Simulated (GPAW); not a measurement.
# STM contrast on 1T-SnSSe monolayer

What would a tunnelling microscope show on 1T-SnSSe monolayer?

Program: GPAW 26.7.0. Level of theory: GPAW, PAW setups; layer in a repeated cell with vacuum, relaxation of atoms and in-plane cell, in the first sound run; inputs show where later runs differ. Results are calculated unless marked as measured.

### Step 1. Set-up

The cell holds 3 atoms: 1 Se, 1 Sn and 1 S. Its edges and angles: a = 3.785 Å, b = 3.785 Å, c = 18.048 Å, α = 90.0°, β = 90.0°, γ = 120.0°. Vacuum lies along c.

### Step 2. Relaxing the atoms

Forces are removed first; all later runs use this geometry.

run.py reads:

```python
import json
import numpy as np
from ase import Atoms
from ase.filters import FrechetCellFilter
from ase.optimize import BFGS
from gpaw import GPAW, PW

slab = Atoms(
    ['Se', 'Sn', 'S'],
    positions=[
        [1.89250, 1.09264, 8.00000],
        [0.00000, 0.00000, 9.15344],
        [-0.00000, 2.18527, 10.04787]],
    cell=[[3.785, 0.0, 0.0], [-1.8925, 3.27791, 0.0], [0.0, 0.0, 18.0479]],
    pbc=[True, True, True])

slab.calc = GPAW(mode=PW(600), xc='PBE', kpts={'size': (9, 9, 1), 'gamma': True},
                 occupations={'name': 'fermi-dirac', 'width': 0.05}, nbands='200%',
                 convergence={'density': 1e-05}, maxiter=200,
                 symmetry={'tolerance': 1e-3}, txt='slab.txt')
result = {}
# The in-plane cell is free; stress needs a cell that repeats along all three vectors
path = []
opt = BFGS(FrechetCellFilter(slab, mask=[1, 1, 0, 0, 0, 1]), maxstep=0.2)
opt.attach(lambda: path.append((slab.get_potential_energy(), slab.positions.tolist(), slab.get_forces().tolist())))
result['relaxed'] = bool(opt.run(fmax=0.02, steps=45))
result['path'] = path
result['cell'] = slab.cell.tolist()
print('in-plane lattice', slab.cell.cellpar().round(4)[[0, 1, 5]])
energy = slab.get_potential_energy()
fermi = slab.calc.get_fermi_level()
v = slab.calc.get_electrostatic_potential().mean((0, 1)) - fermi
n = slab.calc.get_pseudo_density().mean((0, 1))
L = slab.cell[2, 2]
z = np.arange(len(v)) * L / len(v)
low, high = slab.positions[:, 2].min(), slab.positions[:, 2].max()
below, above = np.interp([low - 5.8, high + 5.8], z, v)
slopes = [np.interp(x, z, np.gradient(v, z)) for x in (low - 5.8, high + 5.8)]
eps = np.array([[slab.calc.get_eigenvalues(k, s) for k in range(len(slab.calc.get_ibz_k_points()))]
                for s in range(slab.calc.get_number_of_spins())]) - fermi
top, bottom = eps[eps < 0].max(), eps[eps > 0].min()
dipole = slab.get_dipole_moment()[2]
print(f'energy {energy:.4f} eV, Fermi level {fermi:.4f} eV, dipole {dipole:.5f} e A')
print(f'potential 5.8 A off the faces, from the Fermi level: lower {below:.4f} eV, upper {above:.4f} eV')
print(f'slope of the potential there: lower {slopes[0]:.5f}, upper {slopes[1]:.5f} eV/A')
print(f'nearest levels on the mesh: {top:.4f} and {bottom:.4f} eV')
print('magnetic moment', round(slab.get_magnetic_moment(), 3))
result.update(energy=energy, fermi=fermi, dipole=dipole, below=below, above=above, slopes=slopes, edges=[top, bottom],
              z=z.tolist(), v=v.tolist(), n=n.tolist(), positions=slab.positions.tolist(),
              forces=slab.get_forces(apply_constraint=False).tolist(), moments=slab.get_magnetic_moments().tolist())
json.dump(result, open('result.json', 'w'))
```

The run is started by

```
$ OMP_NUM_THREADS=1 OPENBLAS_NUM_THREADS=1 python run.py
```

What it wrote:

```text
Step          Energy          fmax
BFGS:    0      -10.023617        5.205876
BFGS:    1      -11.199655        3.625857
BFGS:    2      -12.161005        1.676422
BFGS:    3      -12.313116        0.986805
BFGS:    4      -12.374845        0.921521
BFGS:    5      -12.440333        1.104988
BFGS:    6      -12.533251        1.078844
BFGS:    7      -12.622398        0.737424
BFGS:    8      -12.696544        0.413280
BFGS:    9      -12.704885        0.190312
BFGS:   10      -12.705721        0.111110
BFGS:   11      -12.706190        0.003885
in-plane lattice [  3.7808   3.7808 120.    ]
energy -12.7062 eV, Fermi level -2.0919 eV, dipole -0.03154 e A
potential 5.8 A off the faces, from the Fermi level: lower 5.6771 eV, upper 5.7635 eV
slope of the potential there: lower -0.02558, upper -0.02558 eV/A
nearest levels on the mesh: -0.5234 and 0.5176 eV
magnetic moment 0.0
```

Elapsed: 10 min, on 1 thread of Arm Neoverse V1, shared host; peak memory 0.39 GiB.

Numbers from this step:

```
dipole along the normal                    : -0.03154 e·Å
levels nearest the Fermi level on the mesh : -0.5234, 0.5176 eV from the Fermi level
```

Electrostatic potential energy of an electron (without an applied field's), less the Fermi level, planar mean against z:

z (Å), electrostatic potential energy of an electron (without an applied field's), less the Fermi level, planar mean (eV) and a bar from the least value:
```
      0.0        5.7 ##############################
      0.5        5.7 ##############################
      1.0        5.7 ##############################
      1.5        5.7 ##############################
      2.0        5.7 ##############################
      2.5        5.7 ##############################
      3.0        5.6 ##############################
      3.5        5.6 ##############################
      4.0        5.6 ##############################
      4.5        5.6 ##############################
      5.0        5.6 ##############################
      5.5        5.5 #############################
      6.0        5.1 #############################
      6.5        3.4 ##########################
      7.0       -3.2 #################
      7.5      -14.4 
      8.0       -6.0 #############
      8.5       -5.7 #############
      9.0      -14.5 
      9.5      -10.1 ######
     10.0       -5.0 ##############
     10.5      -12.2 ###
     11.0       -3.2 #################
     11.5        3.7 ###########################
     12.0        5.4 #############################
     12.5        5.8 ##############################
     13.0        5.8 ##############################
     13.5        5.8 ##############################
     14.0        5.8 ##############################
     14.5        5.8 ##############################
     15.0        5.8 ##############################
     15.5        5.8 ##############################
     16.0        5.8 ##############################
     16.5        5.8 ##############################
     17.0        5.7 ##############################
     17.5        5.7 ##############################
```

The pseudo valence density, planar mean by z:

z (Å), pseudo valence density, planar mean (e/Å³) and a bar:
```
        4       0.00 
        5       0.00 
        6       0.02 #
        7       0.28 ########
        8       0.36 ##########
        9       1.06 ##############################
       10       0.38 ###########
       11       0.29 ########
       12       0.02 #
       13       0.00 
       14       0.00
```

The relaxation lowered the energy of the cell by 2.68 eV (energies extrapolated to zero smearing; the optimiser's log prints free energies). The largest force left on a free atom is 0.0039 eV/Å.

### Step 3. The slab's potential

The work function is the vacuum plateau of the electrostatic potential less the Fermi level; a dipole layer lets the two faces have plateaus of their own.

This step: GPAW, PAW setups; slab in vacuum (GPAW 26.7.0).

The cell differs from the one that the last finished run ended in (c 18.048 → 19.070 Å).

run.py reads:

```python
import json
import numpy as np
from ase import Atoms
from ase.dft.stm import STM
from gpaw import GPAW, PW

slab = Atoms(
    ['Se', 'Sn', 'S'],
    positions=[
        [1.89039, 1.09142, 8.00000],
        [0.00000, -0.00000, 9.61268],
        [-0.00000, 2.18283, 11.06959]],
    cell=[[3.78077, -0.0, 0.0], [-1.89039, 3.27425, 0.0], [0.0, 0.0, 19.0696]],
    pbc=[True, True, False])

slab.calc = GPAW(mode=PW(400), xc='PBE', kpts={'size': (9, 9, 1), 'gamma': True},
                 occupations={'name': 'fermi-dirac', 'width': 0.05}, nbands='200%',
                 convergence={'density': 1e-05}, maxiter=200,
                 poissonsolver={'dipolelayer': 'xy'},
                 symmetry={'tolerance': 1e-3}, txt='slab.txt')
result = {}
energy = slab.get_potential_energy()
fermi = slab.calc.get_fermi_level()
v = slab.calc.get_electrostatic_potential().mean((0, 1)) - fermi
n = slab.calc.get_pseudo_density().mean((0, 1))
L = slab.cell[2, 2]
z = np.arange(len(v)) * L / len(v)
low, high = slab.positions[:, 2].min(), slab.positions[:, 2].max()
below, above = np.interp([low - 5.8, high + 5.8], z, v)
slopes = [np.interp(x, z, np.gradient(v, z)) for x in (low - 5.8, high + 5.8)]
eps = np.array([[slab.calc.get_eigenvalues(k, s) for k in range(len(slab.calc.get_ibz_k_points()))]
                for s in range(slab.calc.get_number_of_spins())]) - fermi
top, bottom = eps[eps < 0].max(), eps[eps > 0].min()
dipole = slab.get_dipole_moment()[2]
print(f'energy {energy:.4f} eV, Fermi level {fermi:.4f} eV, dipole {dipole:.5f} e A')
print(f'potential 5.8 A off the faces, from the Fermi level: lower {below:.4f} eV, upper {above:.4f} eV')
print(f'slope of the potential there: lower {slopes[0]:.5f}, upper {slopes[1]:.5f} eV/A')
print(f'nearest levels on the mesh: {top:.4f} and {bottom:.4f} eV')
print('magnetic moment', round(slab.get_magnetic_moment(), 3))
result.update(energy=energy, fermi=fermi, dipole=dipole, below=below, above=above, slopes=slopes, edges=[top, bottom],
              z=z.tolist(), v=v.tolist(), n=n.tolist(), positions=slab.positions.tolist(),
              forces=slab.get_forces(apply_constraint=False).tolist(), moments=slab.get_magnetic_moments().tolist())

# Images need the states of the whole zone, up to time reversal
slab.calc = slab.calc.fixed_density(symmetry={'point_group': False}, txt='states.txt', nbands='260%',
                                    convergence={'bands': 'CBM+0.8'})
stm = STM(slab)
result['stm'] = []
for bias in [-0.5, 0.5]:
    height = high + 3.0
    current = stm.get_averaged_current(bias, height)
    x, y, h = stm.scan(bias, current)
    i, f = divmod(height / L * stm.ldos.shape[2], 1)
    I = abs((1 - f) * stm.ldos[:, :, int(i)] + f * stm.ldos[:, :, int(i) + 1])
    print(f'bias {bias} V: mean current at 3.0 A {current:.4e}, corrugation {np.ptp(h):.4f} A')
    result['stm'].append(dict(bias=bias, current=current, h=(h - high).tolist(), I=I.tolist()))
json.dump(result, open('result.json', 'w'))
```

What it wrote:

```text
energy -12.5563 eV, Fermi level -2.2905 eV, dipole -0.02286 e A
potential 5.8 A off the faces, from the Fermi level: lower 5.5591 eV, upper 5.8923 eV
slope of the potential there: lower -0.00004, upper 0.00002 eV/A
nearest levels on the mesh: -0.5228 and 0.5168 eV
magnetic moment 0.0
bias -0.5 V: mean current at 3.0 A 0.0000e+00, corrugation 0.0000 A
bias 0.5 V: mean current at 3.0 A 0.0000e+00, corrugation 0.0000 A
```

Wall time 98 s (1 thread); peak memory 0.37 GiB.

Numbers from this step:

```
dipole along the normal                    : -0.02286 e·Å
levels nearest the Fermi level on the mesh : -0.5228, 0.5168 eV from the Fermi level
upper work function                        : 5.892 eV
lower work function                        : 5.559 eV
upper ionisation energy                    : 6.415 eV
```

Table of electrostatic potential energy of an electron (without an applied field's), less the Fermi level, planar mean by z:

| z (Å) | electrostatic potential energy of an electron (without an applied field's), less the Fermi level, planar mean (eV) |
| --- | --- |
| 0 | 5.73 |
| 1 | 5.56 |
| 2 | 5.56 |
| 3 | 5.56 |
| 4 | 5.56 |
| 5 | 5.55 |
| 6 | 5.45 |
| 7 | 3.40 |
| 8 | -14.3 |
| 9 | -5.78 |
| 10 | -10.0 |
| 11 | -12.2 |
| 12 | 3.79 |
| 13 | 5.80 |
| 14 | 5.89 |
| 15 | 5.89 |
| 16 | 5.89 |
| 17 | 5.89 |
| 18 | 5.89 |

Table of pseudo valence density, planar mean by z:

| z (Å) | pseudo valence density, planar mean (e/Å³) |
| --- | --- |
| 0.00 | 0 |
| 0.64 | 0 |
| 1.27 | 0 |
| 1.91 | 0 |
| 2.54 | 0 |
| 3.18 | 0 |
| 3.81 | 9.5e-6 |
| 4.45 | 5.2e-5 |
| 5.30 | 6.6e-4 |
| 5.93 | 0.00438 |
| 6.57 | 0.0294 |
| 7.20 | 0.167 |
| 7.84 | 0.219 |
| 8.48 | 0.366 |
| 9.11 | 0.469 |
| 9.75 | 1.08 |
| 10.38 | 0.378 |
| 11.02 | 0.300 |
| 11.65 | 0.231 |
| 12.29 | 0.0453 |
| 12.93 | 0.00624 |
| 13.56 | 8.7e-4 |
| 14.41 | 6.5e-5 |
| 15.04 | 9.0e-6 |
| 15.68 | 1.5e-6 |
| 16.32 | 0 |
| 16.95 | 0 |
| 17.59 | 0 |
| 18.22 | 0 |
| 18.86 | 0 |

The layer is gapped, so the Fermi level lies somewhere inside the gap, set by smearing and numerics, and these work functions are no property of the material; the band edges below the vacuum level are. The potential is flat to 3.8e-5 eV/Å where it is read, so the vacuum is wide enough. At -0.5 and 0.5 V the search found no usable constant-current contour near the set height, since the window lies inside the gap and carries no current, so the printed corrugation is no image; it is left out.

### Step 4. Summary of results

```
work function, upper and lower face (Fermi level placed in the gap by the smearing) : 5.892 and 5.559 eV
ionisation energy from the upper face (highest filled level on the mesh)            : 6.42 eV
electron affinity from the upper face (lowest empty Kohn-Sham level on the mesh)    : 5.38 eV
dipole along the normal                                                             : -0.0229 e Å
```

**Reading.** With plane waves and PBE the ionisation energy from the upper face is 6.42 eV and the Kohn-Sham electron affinity 5.38 eV. The two faces differ by 0.33 eV, the step that the slab's dipole makes (e p/(ε0 A) gives 0.33 eV), so the dipole layer is needed. The levels nearest the Fermi level on the mesh lie 1.04 eV apart, so the slab is gapped there: the smearing puts the Fermi level inside the gap, and from either face the ionisation energy is the work function plus 0.52 eV. Both are Kohn-Sham levels on the mesh, and semilocal gaps are too small, so the affinity tends to come out too large and the ionisation energy too small. The relaxation of atoms and cell ran in a fully periodic cell without the dipole layer, so the atoms of this polar layer felt a small spurious field. The layer's cell and atoms come from the relaxation; spin-orbit coupling and temperature are left out.

[Logs are printed without paths, hosts, clocks, repeated set-up lines and the standing remarks that a program may print on its own settings, such as how far it seeks lower states.]

[Hosts, paths, dates, database ids (printed as entryN), source tags and the programs' standing remarks are cut or masked in the printed files.]
